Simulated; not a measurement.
## Se on Cu(100), ontop start, 2x2 cell: photoemission fingerprints

Aim: how the adsorbate changes the work function, the valence spectrum and the core levels in Se on Cu(100), ontop start, 2x2 cell.

Method: DFT, PBE, plane-wave PAW, scalar-relativistic; PAW set soft_1.

## Step 1: The starting structure

The cell holds 5 atoms: 5 Cu. Its edges and angles: a = 2.567 Å, b = 2.567 Å, c = 22.260 Å, α = 90.0°, β = 90.0°, γ = 90.0°. It derives from Cu. Vacuum lies along c.

## Step 2: The clean face

The clean face is the reference for what the added atoms change.

Contents of input.yaml:

```yaml
crystal:
  lattice:
    - [2.5667976157, 0.0, 0.0]
    - [0.0, 2.5667976157, 0.0]
    - [0.0, 0.0, 22.26]
  atoms:
    - { symbol: Cu, position: [0.0, 0.0, 0.663072776] }
    - { symbol: Cu, position: [0.5, 0.5, 0.581536388] }
    - { symbol: Cu, position: [0.0, 0.0, 0.5] }
    - { symbol: Cu, position: [0.5, 0.5, 0.418463612] }
    - { symbol: Cu, position: [0.0, 0.0, 0.336927224] }
kpoints:
  mp_grid: { grid: [16, 16, 1] }
scf:
  occupations: { method: fermi_dirac, width: 0.05 }
  n_extra_bands: 12
hamiltonian:
  xc: pbe
  pseudopotentials: { kind: paw, paw: { folder: soft_1 } }
output:
  forces: true
  write_potential: true
  volumetric_format: []
  dos:
    projected: true
    de: 0.05
    e_range: [-30, 12]
    method: { smearing: { sigma: 0.1, scheme: gaussian } }
efield:
  axis: 3
  dipole_correction: true
relax:
  f_tol: 0.03
  max_steps: 50
  constraints: [{ sites: [2, 3, 4] }]
```

Started as:

```bash
$ dft run input.yaml --threads 8 --pin off --max-ram 40960MiB --backend cuda --events-out ev --progress --plain --runs-dir out
```

Numbers of over 12 decimals in the logs are rounded to 6 here.

Output:

```text
The last accepted step is kept in <dir> (removed where the run ends without a failure and the disk answers)
scf.n_extra_bands = 12 over 48 filled bands (N_el = 95.0): the run solves 60 bands
Engine: dft, aarch64-unknown-linux-gnu
Pseudopotentials: kind: paw
Pseudopotential: Cu, paw, valence charge 19, recommended cutoff 420 eV (normal), soft_1/Cu.paw
Functional definition: PBE
  parameter kappa = 0.804
  parameter beta = 0.066725
  exchange = pbe_x(kappa = kappa, mu = beta*pi^2/3)
  correlation = pbe_c(beta = beta)
[...]
Crystal: 5 atoms, lattice volume = 146.659 Å³
Basis set: ecut = 420 eV, 2903 PW (Γ), exchange–correlation on 36×36×300 points (8 copies of the dense FFT grid, shifted against one another)
Bands: 60, of which v1, the nominal top of the filled ones, is band 48 counted from 1 (47 counted from 0)
Symmetry: 8 space group operations
k-points: 45 of 256
Non-local potential: Cu, projectors of the file, l = 0: 3, l = 1: 2, l = 2: 3, l = 3: 1
PAW form: soft (Blöchl's): semilocal exchange-correlation on the pseudo side does not see the compensation charge
PAW one-centre angular grid: Cu, 590 points (default); XC on 64 Gauss nodes
Initial density: superposition of atomic densities (neutral atoms: chi_scale 0, normalization atom)
Initial wavefunctions: pseudopotential atomic-orbital guess
[...]
Functional: x = pbe(κ = 0.804, μ = 0.219515), c = pbe(β = 0.066725)
SCF iter   1: F=—  HF=-33128.681896 eV  |F-HF|=—  |Δ(HF+E_count)|=         —  Δρ=1.59e-1  dr2=2.25e1  ethr=3.10e-3  p=0.000 e·Å  D=2.62e-13 V/Å  ΔV_dip=-0.00 eV  dr2_dipole=1.43e-7  V_vac-E_F(+/−)=4.34/4.34 eV  ⟨swp⟩=9.0  Hψ=12270  notcnv=0  defer=39
efield: sawtooth ramp at fractional position 0.9500 (placed from the atoms, in the widest stretch of the axis that holds none; the zero of the levels goes with the place), width 0.1000; the density the first Hamiltonian is built on has a dipole p = 0.000 e·Å; the dipole correction subtracts the counter field D = 2.62e-13 V/Å, which shifts the + side's vacuum level by -0.00 eV against the − side's; the planar-averaged density in the ramp window peaks in size at 6.3e-5 e/Å³
preconditioner: auto → LDOS  [metal: Δε(μ)=0.012 eV  Ē_g=8.593 eV  σ=0.050 eV  W_gap=0.06  n_scr=36 (ndim 8)  ℏωp=22.7 eV  f_vac=0.547  D(μ)=2.41/eV (n_scr^D=12)  β→1.0]
SCF iter   2: F=—  HF=-33153.137006 eV  |F-HF|=—  |Δ(HF+E_count)|=    2.45e1  Δρ=3.25e-1  dr2=8.67e1  ethr=3.10e-3  p=-0.000 e·Å  D=-3.02e-5 V/Å  ΔV_dip=0.00 eV  dr2_dipole=2.99e-7  V_vac-E_F(+/−)=2.96/2.96 eV  ⟨swp⟩=4.2  Hψ=9009  notcnv=0  defer=67  recentre
[...]
SCF iter   9: F=-33124.691362 eV  HF=-33124.691361 eV  |F-HF|=1.03e-6  |Δ(HF+E_count)|=   1.57e-5  Δρ=4.21e-5  dr2=2.55e-6  ethr=2.37e-8  p=-0.000 e·Å  D=-4.43e-6 V/Å  ΔV_dip=0.00 eV  dr2_dipole=5.09e-9  V_vac-E_F(+/−)=4.48/4.48 eV  ⟨swp⟩=17.9  Hψ=26626  notcnv=0
SCF 1 converged in 9 iterations: F = -33124.691362 eV  dr2 = 2.55e-6
  greatest PAW one-centre occupation: 1.000 electrons in one spin orbital (limit 2), on the Cu atom at site 4 (counted from 0), in its partial waves of l = 0
relax step   1: F+E_penalty+E_count = -33124.69136210 eV  Δ(F+E_penalty+E_count) = +0.000e0 eV  max|allowed force component| = 2.282e-1 eV/Å  Δτ_max = 0.0000 Å  (9 SCF iters, dr2 threshold 2.25e-5 eV, accepted)
[...]
iter 1 solved again at ethr=2.49e-6 eV; its pass at ethr=3.10e-3 eV (dr2=2.36e-3 eV) is discarded
SCF iter   1: F=—  HF=-33124.696346 eV  |F-HF|=—  |Δ(HF+E_count)|=         —  Δρ=1.66e-3  dr2=2.15e-3  ethr=2.49e-6  p=-0.000 e·Å  D=-4.42e-6 V/Å  ΔV_dip=0.00 eV  dr2_dipole=8.45e-5  V_vac-E_F(+/−)=4.48/4.48 eV  ⟨swp⟩=2.3  Hψ=8504  notcnv=0  defer=224
efield: sawtooth ramp at fractional position 0.9500 (handed on by an earlier solve), width 0.1000; the density the first Hamiltonian is built on has a dipole p = -0.000 e·Å; the dipole correction subtracts the counter field D = -4.42e-6 V/Å, which shifts the + side's vacuum level by +0.00 eV against the − side's; the planar-averaged density in the ramp window peaks in size at 7.1e-5 e/Å³
preconditioner: auto → LDOS  [metal: Δε(μ)=0.027 eV  Ē_g=9.345 eV  σ=0.050 eV  W_gap=0.13  n_scr=36 (ndim 8)  ℏωp=22.7 eV  f_vac=0.548  D(μ)=1.90/eV (n_scr^D=10)  β→1.0]
[...]
SCF 2 converged in 6 iterations: F = -33124.695852 eV  dr2 = 3.28e-7
relax step   2: F+E_penalty+E_count = -33124.69585192 eV  Δ(F+E_penalty+E_count) = -4.490e-3 eV  max|allowed force component| = 1.511e-1 eV/Å  Δτ_max = 0.0237 Å  (6 SCF iters, dr2 threshold 3.25e-6 eV, accepted)
[...]
SCF 3 converged in 6 iterations: F = -33124.698780 eV  dr2 = 6.08e-7
relax step   3: F+E_penalty+E_count = -33124.69878034 eV  Δ(F+E_penalty+E_count) = -2.928e-3 eV  max|allowed force component| = 1.080e-2 eV/Å  Δτ_max = 0.0372 Å  (6 SCF iters, dr2 threshold 1.43e-6 eV, accepted)
[...]
SCF 4 converged in 4 iterations: F = -33124.698781 eV  dr2 = 7.54e-8
relax step   4: F+E_penalty+E_count = -33124.69878061 eV  Δ(F+E_penalty+E_count) = -2.702e-7 eV  max|allowed force component| = 1.060e-2 eV/Å  Δτ_max = 0.0000 Å  (4 SCF iters, accepted)
[...]
SCF converged after 4 iterations
Free energy (F): -33124.698781 eV
Harris-Foulkes:  -33124.698781 eV  (|F-HF|=2.21e-8)
Internal energy: -33124.684043 eV  (E = F + TS)
E sigma→0 (E₀):  -33124.691412 eV
Entropy (-TS):   -0.014738 eV (-2.948 meV/atom)
Fermi energy:    3.971468 eV
Dipole field:    D = 0.000716 V/Å  (p = 0.000580 e·Å, saw-weighted, corrected)
Work function:   Φ+ = 4.4511 eV   Φ− = 4.4671 eV
Levels:          The Fermi level and band energies are counted from a zero that moves with the ramp; work functions are not
--- Per-component energies (eV) ---
  E_band       = -2994.693499
  E_kinetic    = 1305.838874
  E_local      = -188788.474449  (includes V_loc(G=0)·N_el)
  E_nonlocal   = 4460.022263
  E_hartree    = 92095.544853
  E_xc         = -341.398867
  E_vxc        = -440.527965  (∫ρ·V_xc dr)
  E_paw        = -9083.368646  (= ΣΔE_a)
  E_vpaw       = -3722.617767  (= ΣTr[D̂ρ^β])
  E_aug_tail   = 0.004833  (compensation charges beyond the density's cutoff)
  E_efield     = 0.000000  (sawtooth field / dipole correction)
  E_vefield    = 0.000769  (∫n·V_field dr)
  E_ewald      = 67227.147096
  E_smearing   = -0.014738  (= −TS)
  E_closure    = -0.000000  (closes the sum)
  Σ components = -33124.698781   (vs F -33124.698781, Δ=0.00e0)
--- Forces (eV/Å), atoms counted from 1 ---
  atom   1  Cu    -0.00000000     0.00000000     0.00898447
  atom   2  Cu     0.00000000     0.00000000    -0.01059798
  atom   3  Cu     0.00000000     0.00000000    -0.00026171
  atom   4  Cu     0.00000000     0.00000000    -0.22874281
  atom   5  Cu    -0.00000000     0.00000000     0.23070277
  max |Σ_I F_I| component: 8.47e-5 eV/Å
--- Band table (eV; the first three rows and the last of 45) ---
  k-point 0: bands = [... 44 lower, 2.3570, 2.4968, 2.5240, 2.5240, 2.5248, 3.8881, 5.1793, 8.1372, ... 8 higher]
  k-point 1: bands = [... 44 lower, 2.3988, 2.4563, 2.4809, 2.4958, 2.5470, 4.0600, 5.3773, 8.2247, ... 8 higher]
  k-point 2: bands = [... 44 lower, 2.3959, 2.4310, 2.4560, 2.5486, 2.7563, 4.4850, 5.8926, 8.4866, ... 8 higher]
  k-point 44: bands = [... 44 lower, 2.8981, 6.1131, 6.1131, 7.7709, 7.7709, 9.9859, 9.9859, 11.1352, ... 8 higher]
--- Relaxed structure (4 steps of the walk, 4 accepted, 0 SCFs on fresh bases) ---
  F+E_penalty+E_count = -33124.69878061 eV   max|allowed force component| = 1.060e-2 eV/Å
  atoms:
    - { symbol: Cu, position: [0, 0.0, 0.660337] }
    - { symbol: Cu, position: [0.500000, 0.500000, 0.581735] }
    - { symbol: Cu, position: [0.0, 0.0, 0.500000] }
    - { symbol: Cu, position: [0.500000, 0.500000, 0.418464] }
    - { symbol: Cu, position: [0.0, 0.0, 0.336927224] }
```

The job ended after 3.1 s (1 × NVIDIA GB200 with 8 threads of Arm Neoverse V2, shared host; peak memory 1.2 GiB).

Step by step:

```tsv
step	energy less that of the first step (eV)	largest force component (eV/Å)
1	0.0000	0.2282
2	-0.0045	0.1511
3	-0.0074	0.0108
4	-0.0074	0.0106
```

Forces are held to the 8 operations that the run works with; a distortion that breaks them can't arise in this run.

The atoms that moved most (Å):

```tsv
atom	dx	dy	dz	length
Cu1	0.000	0.000	-0.061	0.061
```

Final coordinates:

```xyz
5
Lattice="2.5668 0.0000 0.0000 0.0000 2.5668 0.0000 0.0000 0.0000 22.2600" Properties=species:S:1:pos:R:3
Cu    0.0000    0.0000   14.6991
Cu    1.2834    1.2834   12.9494
Cu    0.0000    0.0000   11.1300
Cu    1.2834    1.2834    9.3150
Cu    0.0000    0.0000    7.5000
```

This step gave:

```yaml
free_energy: -33124.6988 eV
energy_at_zero_smearing: -33124.6914 eV
smearing_term_ts: 0.01474 eV
fermi_energy: 3.971 eV
symmetry_operations: 8
zero_of_energy: Fermi level
share_of_occupied_states_in_no_projected_shell: 0.0135 of the occupied states in the window
dos_at_the_fermi_level: 1.81 states/eV/cell
work_function_upper_face: 4.451 eV
work_function_lower_face: 4.468 eV
```

The DOS has structure finer than the step of the table below, so its rows give means over 1 eV, whole bins alone (the curve runs from -10.6 to 9.18 eV). Peaks (eV: height): total -2.8: 19.6, -1.6: 26.3; Cu 3d -2.8: 18.9, -1.6: 25.8; Cu 4s -5.8: 1.13, -5.2: 1.08, -4.8: 1.26, 0.1: 1.04; Cu 4p* 5.6: 2.59, 7.4: 2.59, 7.7: 3.12, 8.2: 3.07.

* holds the states left over by the projection beside any projected weight of its own. The DOS by E, zero at the Fermi level; means over each step; values in states/eV/cell:

```tsv
E (eV)	total	Cu 3d	Cu 4s	Cu 4p*
-10	0	0	0	0
-9	0.122	3.6e-4	0.121	7.2e-4
-8	0.353	0.00616	0.342	0.00426
-7	0.633	0.0386	0.583	0.0114
-6	0.962	0.182	0.757	0.0238
-5	2.87	1.79	1.02	0.0553
-4	8.97	8.27	0.564	0.132
-3	15.1	14.6	0.328	0.211
-2	21.0	20.5	0.389	0.108
-1	4.20	3.40	0.675	0.121
0	1.56	0.470	0.772	0.314
1	1.61	0.256	0.723	0.630
2	1.36	0.118	0.487	0.751
3	1.44	0.0852	0.518	0.841
4	1.81	0.0751	0.679	1.05
5	1.83	0.0402	0.385	1.41
6	2.57	0.0386	0.303	2.22
7	2.16	0.0177	0.184	1.96
8	3.02	0.0183	0.326	2.67
```

This run's widths, added to any smearing of the DOS itself: Gaussian 0.35 eV, Lorentzian 0.05 eV plus 0.08 an eV of depth. Table of intensity by binding energy, zero at the Fermi level; values in % of the maximum within 13 eV:

```tsv
binding energy (eV)	21.2 eV	150 eV	250 eV	1486.7 eV	5950 eV
-1.0	0.823	0.803	0.811	0.851	1.23
-0.5	1.19	1.16	1.17	1.25	2.03
0.0	3.47	3.08	3.14	4.23	17.5
0.5	7.07	6.38	6.48	8.40	31.6
1.0	16.2	15.8	15.8	17.4	37.7
1.5	78.0	77.9	77.9	78.4	83.7
2.0	94.6	94.5	94.5	94.6	93.8
2.5	81.2	80.7	81.0	81.3	81.4
3.0	68.4	65.9	67.4	69.9	72.6
3.5	49.2	47.1	48.4	50.4	54.0
4.0	40.0	37.8	39.1	41.9	55.8
4.5	23.1	21.5	22.3	25.2	49.8
5.0	10.7	9.73	10.1	12.7	41.0
5.5	4.94	4.35	4.53	6.68	32.7
6.0	2.85	2.42	2.52	4.35	27.5
6.5	1.80	1.48	1.54	3.01	21.8
7.0	1.28	1.01	1.06	2.34	19.0
7.5	0.959	0.738	0.771	1.89	16.5
8.0	0.703	0.544	0.569	1.38	12.0
8.5	0.532	0.419	0.437	1.02	8.63
9.0	0.396	0.328	0.341	0.677	5.03
9.5	0.298	0.264	0.272	0.423	2.33
10.0	0.242	0.221	0.227	0.313	1.37
10.5	0.205	0.189	0.194	0.252	0.953
```

The planar mean, electrostatic potential oscillates, so the rows of the table below give means over windows of 1.78 Å about each position, cut where the curve ends. Its maxima inside the range that stand out by 2 % of the span (Å: eV): 8.5: -1.90, 10.2: -1.83, 12.0: -1.80, 13.8: -2.59. Its minima: 7.6: -16.2, 9.3: -16.7, 11.1: -16.6, 12.9: -16.7, 14.7: -16.5.

From the Fermi level. The planar mean, electrostatic potential by z; means over each step:

```tsv
z (Å)	planar mean, electrostatic potential (eV)
0.89	4.46
2.67	4.47
4.45	4.44
6.23	1.02
8.01	-9.33
9.79	-9.54
11.57	-9.50
13.35	-9.97
15.13	-7.53
16.91	4.19
18.69	4.45
20.47	4.45
```

Recipe: projected DOS times atomic cross section and asymmetry factor (linear light, 0° from the polarisation), occupied states only, Fermi edge at 300 K, a Lorentzian width of 0.05 eV growing by 0.08 eV per eV of binding energy, and a resolution of 0.35 eV. Each atom is damped by exp[−depth/(λ cos θ)], θ = 60° from the normal, λ from the universal curve. Curves are cut 10 eV under the photon energy, above any shell that the free atom's threshold puts out of reach, or at the lower edge of the window: 10.7 eV at 21.2 eV, 10.7 eV at 150 eV, 10.7 eV at 250 eV, 10.7 eV at 1486.7 eV and 10.7 eV at 5950 eV. Matrix elements of the solid and inelastic losses aren't modelled, nor non-dipole terms, which matter above 3 keV.

Share of each shell in the spectrum's area (%), by photon energy:

```tsv
shell	21.2 eV	150 eV	250 eV	1486.7 eV	5950 eV
Cu 4s	1.3	0.4	0.5	5.4	46.5
Cu 3d	98.3	99.6	99.5	94.5	53.1
```

Cross sections used, in Mb an electron:

```tsv
shell	21.2 eV	150 eV	250 eV	1486.7 eV	5950 eV
Cu 4s	0.027	0.011	0.0056	2.8e-4	1.5e-5
Cu 3d	0.80	0.44	0.17	8.0e-4	3.7e-6
```

At the Fermi level the DOS is 1.81 states/eV a cell.

## Step 3: Relaxation

System of this step: Cu20Se. The cell holds 21 atoms: 1 Se and 20 Cu. Cell: a = 5.134 Å, b = 5.134 Å, c = 24.610 Å, α = 90.0°, β = 90.0°, γ = 90.0°. It derives from Cu. How the cell was made: adsorbate; added: Se; site: ontop; coverage 0.25 monolayer; cell: 2x2; on one face. Regions: ad, 1 atom (1 Se); L1, 4 atoms (4 Cu); L2, 4 atoms (4 Cu); L3, 4 atoms (4 Cu); rest, 8 atoms (8 Cu). Vacuum lies along c.

Levels and vacuum steps follow bond lengths, so the atoms are relaxed first. 12 atoms are held to stand for the bulk. A dipole correction cancels the field between unlike faces.

Contents of input.yaml:

```yaml
crystal:
  lattice:
    - [5.1335952314, 0.0, 0.0]
    - [0.0, 5.1335952314, 0.0]
    - [0.0, 0.0, 24.61]
  atoms:
    - { symbol: Se, position: [0.001833013, 0.0, 0.695245835] }
    - { symbol: Cu, position: [0.0, 0.0, 0.599756197] }
    - { symbol: Cu, position: [0.5, 0.0, 0.599756197] }
    - { symbol: Cu, position: [0.0, 0.5, 0.599756197] }
    - { symbol: Cu, position: [0.5, 0.5, 0.599756197] }
    - { symbol: Cu, position: [0.25, 0.25, 0.526005689] }
    - { symbol: Cu, position: [0.75, 0.25, 0.526005689] }
    - { symbol: Cu, position: [0.25, 0.75, 0.526005689] }
    - { symbol: Cu, position: [0.75, 0.75, 0.526005689] }
    - { symbol: Cu, position: [0.0, 0.0, 0.452255181] }
    - { symbol: Cu, position: [0.5, 0.0, 0.452255181] }
    - { symbol: Cu, position: [0.0, 0.5, 0.452255181] }
    - { symbol: Cu, position: [0.5, 0.5, 0.452255181] }
    - { symbol: Cu, position: [0.25, 0.25, 0.378504673] }
    - { symbol: Cu, position: [0.75, 0.25, 0.378504673] }
    - { symbol: Cu, position: [0.25, 0.75, 0.378504673] }
    - { symbol: Cu, position: [0.75, 0.75, 0.378504673] }
    - { symbol: Cu, position: [0.0, 0.0, 0.304754165] }
    - { symbol: Cu, position: [0.5, 0.0, 0.304754165] }
    - { symbol: Cu, position: [0.0, 0.5, 0.304754165] }
    - { symbol: Cu, position: [0.5, 0.5, 0.304754165] }
kpoints:
  mp_grid: { grid: [6, 6, 1] }
scf:
  occupations: { method: fermi_dirac, width: 0.05 }
  n_extra_bands: 16
hamiltonian:
  xc: pbe
  pseudopotentials: { kind: paw, paw: { folder: soft_1 } }
output:
  forces: true
  write_potential: true
  volumetric_format: []
efield:
  axis: 3
  dipole_correction: true
relax:
  f_tol: 0.03
  max_steps: 45
  constraints: [{ sites: [9, 10, 11, 12, 13, 14, 15, 16, 17, 18, 19, 20] }]
```

Output:

```text
[...]
Crystal: 21 atoms, lattice volume = 648.567 Å³
Basis set: ecut = 420 eV, 12715 PW (Γ), exchange–correlation on 72×72×360 points (8 copies of the dense FFT grid, shifted against one another)
Bands: 214, of which v1, the nominal top of the filled ones, is band 198 counted from 1 (197 counted from 0)
Symmetry: 2 space group operations
[...]
k-points: 16 of 36 (time reversal used)
[...]
SCF iter   1: F=—  HF=-137985.582200 eV  |F-HF|=—  |Δ(HF+E_count)|=         —  Δρ=1.59e-1  dr2=1.13e2  ethr=3.10e-3  p=0.000 e·Å  D=9.35e-6 V/Å  ΔV_dip=-0.00 eV  dr2_dipole=6.18e0  V_vac-E_F(+/−)=4.46/4.46 eV  ⟨swp⟩=6.2  Hψ=13841  notcnv=0  defer=17
[...]
SCF iter   2: F=—  HF=-138088.327059 eV  |F-HF|=—  |Δ(HF+E_count)|=    1.03e2  Δρ=3.14e-1  dr2=3.73e2  ethr=3.10e-3  p=-0.214 e·Å  D=-5.98e-2 V/Å  ΔV_dip=1.47 eV  dr2_dipole=4.64e-1  V_vac-E_F(+/−)=3.95/2.48 eV  ⟨swp⟩=4.0  Hψ=12311  notcnv=0  defer=56  recentre
[...]
SCF iter  13: F=-137967.894909 eV  HF=-137967.894912 eV  |F-HF|=2.57e-6  |Δ(HF+E_count)|=   4.07e-6  Δρ=2.59e-5  dr2=5.32e-6  ethr=5.68e-9  p=-0.188 e·Å  D=-5.26e-2 V/Å  ΔV_dip=1.29 eV  dr2_dipole=7.96e-8  V_vac-E_F(+/−)=5.86/4.57 eV  ⟨swp⟩=12.4  Hψ=39079  notcnv=0
SCF 1 converged in 13 iterations: F = -137967.894909 eV  dr2 = 5.32e-6
[...]
relax step   1: F+E_penalty+E_count = -137967.89490924 eV  Δ(F+E_penalty+E_count) = +0.000e0 eV  max|allowed force component| = 1.813e0 eV/Å  Δτ_max = 0.0000 Å  (13 SCF iters, dr2 threshold 2.25e-5 eV, accepted)
[...]
SCF 2 converged in 8 iterations: F = -137968.129436 eV  dr2 = 3.41e-5
[...]
SCF 3 converged in 9 iterations: F = -137968.183076 eV  dr2 = 5.98e-6
[...]
SCF 4 converged in 8 iterations: F = -137968.242116 eV  dr2 = 1.03e-5
[...]
SCF 5 converged in 6 iterations: F = -137968.351393 eV  dr2 = 4.39e-5
[...]
SCF 6 converged in 7 iterations: F = -137968.531983 eV  dr2 = 9.69e-6
[...]
SCF 7 converged in 7 iterations: F = -137968.697945 eV  dr2 = 1.75e-5
[...]
SCF 8 converged in 7 iterations: F = -137968.816876 eV  dr2 = 1.46e-5
[...]
SCF 9 converged in 7 iterations: F = -137968.872853 eV  dr2 = 2.74e-5
[...]
SCF 10 converged in 8 iterations: F = -137968.880378 eV  dr2 = 1.05e-6
[...]
SCF 11 converged in 4 iterations: F = -137968.880379 eV  dr2 = 7.06e-8
[...]
SCF converged after 4 iterations
[...]
--- Relaxed structure (11 steps of the walk, 11 accepted, 0 SCFs on fresh bases) ---
  F+E_penalty+E_count = -137968.88037925 eV   max|allowed force component| = 7.599e-3 eV/Å
  atoms:
    - { symbol: Se, position: [0.247664, 0.0, 0.673493] }
    - { symbol: Cu, position: [-0.012400, 0.0, 0.598412] }
    - { symbol: Cu, position: [0.509180, 0.0, 0.598531] }
    - { symbol: Cu, position: [0.0016066, 0.500000, 0.599734] }
    - { symbol: Cu, position: [0.499231, 0.500000, 0.599497] }
    - { symbol: Cu, position: [0.249467, 0.251551, 0.525729] }
    - { symbol: Cu, position: [0.749505, 0.251405, 0.526344] }
    - { symbol: Cu, position: [0.249467, 0.748449, 0.525729] }
    - { symbol: Cu, position: [0.749505, 0.748595, 0.526344] }
    - { symbol: Cu, position: [0.0, 0.0, 0.452255] }
    - { symbol: Cu, position: [0.500000, 0.0, 0.452255] }
    - { symbol: Cu, position: [0.0, 0.500000, 0.452255] }
    - { symbol: Cu, position: [0.500000, 0.500000, 0.452255] }
    - { symbol: Cu, position: [0.250000, 0.250000, 0.378505] }
    - { symbol: Cu, position: [0.750000, 0.250000, 0.378505] }
    - { symbol: Cu, position: [0.250000, 0.750000, 0.378505] }
    - { symbol: Cu, position: [0.750000, 0.750000, 0.378505] }
    - { symbol: Cu, position: [0.0, 0.0, 0.304754165] }
    - { symbol: Cu, position: [0.500000, 0.0, 0.304754165] }
    - { symbol: Cu, position: [0.0, 0.500000, 0.304754165] }
    - { symbol: Cu, position: [0.500000, 0.500000, 0.304754165] }
```

Wall time 16 s (1 × NVIDIA GB200 with 8 threads); peak memory 1.6 GiB; 59 s of CPU time.

Step by step:

```tsv
step	energy less that of the first step (eV)	largest force component (eV/Å)
1	0.0000	1.8135
2	-0.2345	0.4773
3	-0.2882	0.4716
4	-0.3472	0.3568
5	-0.4565	0.5977
6	-0.6371	0.6711
7	-0.8030	0.4369
8	-0.9220	0.3013
9	-0.9779	0.1120
10	-0.9855	0.0077
11	-0.9855	0.0076
```

The run keeps the 2 symmetry operations that it works with, so distortions that break them were not tested.

The atoms that moved most (Å):

```tsv
atom	dx	dy	dz	length
Se1	1.262	0.000	-0.535	1.371
Cu2	-0.064	0.000	-0.033	0.072
Cu3	0.047	0.000	-0.030	0.056
Cu9	-0.003	-0.007	0.008	0.011
Cu7	-0.003	0.007	0.008	0.011
Cu8	-0.003	-0.008	-0.007	0.011
Cu6	-0.003	0.008	-0.007	0.011
Cu4	0.008	0.000	-0.001	0.008
```

Numbers from this step:

```yaml
free_energy: -137968.8804 eV
energy_at_zero_smearing: -137968.8459 eV
smearing_term_ts: 0.06886 eV
fermi_energy: 3.304 eV
symmetry_operations: 2
work_function_upper_face: 5.319 eV
work_function_lower_face: 4.529 eV
```

The relaxation ends 47 meV an atom lower, with a largest force component of 0.0076 eV/Å on the free atoms. For the work function, upper face, step 2 gave 4.45 eV; this run, with 21 atoms, gives 5.32 eV (+20 %).

(Continued in part 2 of 3.)

[Logs are printed without paths, hosts, clocks, repeated set-up lines and the standing remarks that a program may print on its own settings, such as how far it seeks lower states.]

[Hosts, paths, dates, database ids (printed as entryN), source tags and the programs' standing remarks are cut or masked in the printed files.]

[Maps of the electrostatic potential energy from the program leave out the sawtooth potential of an applied field or a dipole correction, so their vacuum need not be flat; work functions include it.]
